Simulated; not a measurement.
Computed results, one entry a study.

```json
{"subject": "Lattice dynamics of In2S (model cell, started as cuprite)", "lattice_ang": [[6.2898, 0.0, 0.0], [0.0, 6.2898, 0.0], [0.0, 0.0, 6.2898]], "atoms": [["S", 1.0, 0.0, 1.0], ["S", 0.5, 0.5, 0.5], ["In", 0.25, 0.25, 0.25], ["In", 0.75, 0.75, 0.25], ["In", 0.75, 0.25, 0.75], ["In", 0.25, 0.75, 0.75]], "method": "DFT PBEsol, scalar-relativistic, plane waves, PAW", "program": "unnamed code", "settings_of_one_run": "cutoff 420 eV, 6×6×6 k-mesh, 2×2×2 q-mesh, Methfessel-Paxton occupations, smearing width 0.2 eV", "cost": "4 runs, 3.4 min in all on 8 threads of Arm Neoverse V2, shared host (the runs of this entry)", "notes": "The structure was built from a prototype and need not be the compound’s stable phase. The program’s warnings: phonon interpolation lacks quadrupole term and vibrations at or below zero. With no gap, or one that is small against the smearing, the frequencies hang on the k mesh and the smearing, most of all near Kohn anomalies. The starting cell was built on a prototype and not taken from a measurement, so the phase need not exist. These are harmonic frequencies at zero temperature: anharmonic shifts, linewidths and thermal expansion are left out.", "results": {"space_group_after_relaxation_within_0p01_a": "Pn-3m", "volume_per_atom": "41.5 Å³", "electronic_character": "no gap on this mesh", "highest_optical_mode_at_the_zone_centre_no_lo_to_term": "128 cm⁻¹", "lowest_optical_zone_centre_mode": "-220 cm⁻¹", "lowest_mode_on_the_q_mesh_acoustic_modes_at_gamma_apart": "-229 cm⁻¹", "highest_frequency_on_the_path_or_at_a_solved_wavevector": "137 cm⁻¹", "imaginary_modes_on_the_2x2x2_q_mesh": "yes"}}
```

[Logs are printed without paths, hosts, clocks, repeated set-up lines and the standing remarks that a program may print on its own settings, such as how far it seeks lower states.]

[Hosts, paths, dates, database ids (printed as entryN), source tags and the programs' standing remarks are cut or masked in the printed files.]
